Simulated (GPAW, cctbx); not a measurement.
# Reading charge transfer from structure factors

Be3Ga, Pm-3m (no. 221), a = 3.5022 Å, b = 3.5022 Å, c = 3.5022 Å, α = 90.00°, β = 90.00°, γ = 90.00°.

```
atom  mult.    x    y  z
 Ga1      1    0    0  0
 Be1      3  1/2  1/2  0
```

The start was made by putting kin elements into a known structure type; the compound need not exist, or be stable, in this form.

Absolute values of the static structure factors of the conventional cell from DFT (PBE, GPAW) against free spherical atoms, in electrons:

```
hkl  d (Å)  free atoms  crystal
010  3.502       24.51    24.43
011  2.476       22.77    22.70
111  2.022       28.71    28.67
020  1.751       27.04    26.90
021  1.566       19.10    19.09
121  1.430       18.17    18.19
022  1.238       22.60    22.67
122  1.167       15.89    15.93
030  1.167       15.89    15.93
031  1.107       15.26    15.30
```

**Question.** Which way does charge move, and which reflections show it best?

Project each element's phase sum on the total phase. |F| rises if density moves to atoms that scatter in phase and falls if it moves to atoms that scatter against it; the rule is for low angles, since changes of shape take over beyond. Where all elements are in phase the terms compete, and the compactness of the donor's and the acceptor's density matters too.

| hkl | Ga in phase | Be in phase | change (e) | (%) |
| --- | --- | --- | --- | --- |
| 010 | +1.0 | -1.0 | -0.08 | -0.3 |
| 011 | +1.0 | -1.0 | -0.08 | -0.3 |
| 111 | +1.0 | +3.0 | -0.05 | -0.2 |
| 020 | +1.0 | +3.0 | -0.14 | -0.5 |
| 021 | +1.0 | -1.0 | -0.01 | 0.0 |
| 121 | +1.0 | -1.0 | +0.02 | +0.1 |
| 022 | +1.0 | +3.0 | +0.07 | +0.3 |
| 122 | +1.0 | -1.0 | +0.04 | +0.3 |

Low-angle reflections that set elements apart and change by more than 0.05 e: 010 and 011. The signs fit a gain of density on Be and a loss on Ga. The best witness is 011, -0.3 %, where Be enters with -1.0. The real-space density agrees: Voronoi charges Ga +0.10, Be -0.04 e. The shortest bond, Ga–Be, has Δρ = +0.01 e/Å³ at its midpoint, with no localised bond charge.

Measured cost of the runs behind these results (Be3Ga), on shared hosts:

| program | run | level | atoms | k-mesh | cutoff | hardware | wall time |
| --- | --- | --- | --- | --- | --- | --- | --- |
| GPAW | relaxation | PBE | 4 | 5×5×5 | 570 eV | 4 MPI ranks of Intel Xeon Platinum 8488C (Sapphire Rapids) | 9 s |
| GPAW | SCF and density | PBE | 4 | 7×7×7 | 450 eV | 4 MPI ranks of Intel Xeon Platinum 8488C (Sapphire Rapids) | 5.1 s |
| cctbx | structure factors | – | – | – | – | 1 thread of Intel Xeon Platinum 8488C (Sapphire Rapids) | 0.23 s |

Each time is that of one step. Some steps read the files of earlier runs, which need not all be listed here.

[Outputs are excerpts: Python notices, other lines and further rows are left out; steps that failed or that the build refused (PBEsol, TPSS) are not shown.]

[Logs are printed without paths, hosts, clocks, repeated set-up lines and the standing remarks that a program may print on its own settings, such as how far it seeks lower states.]
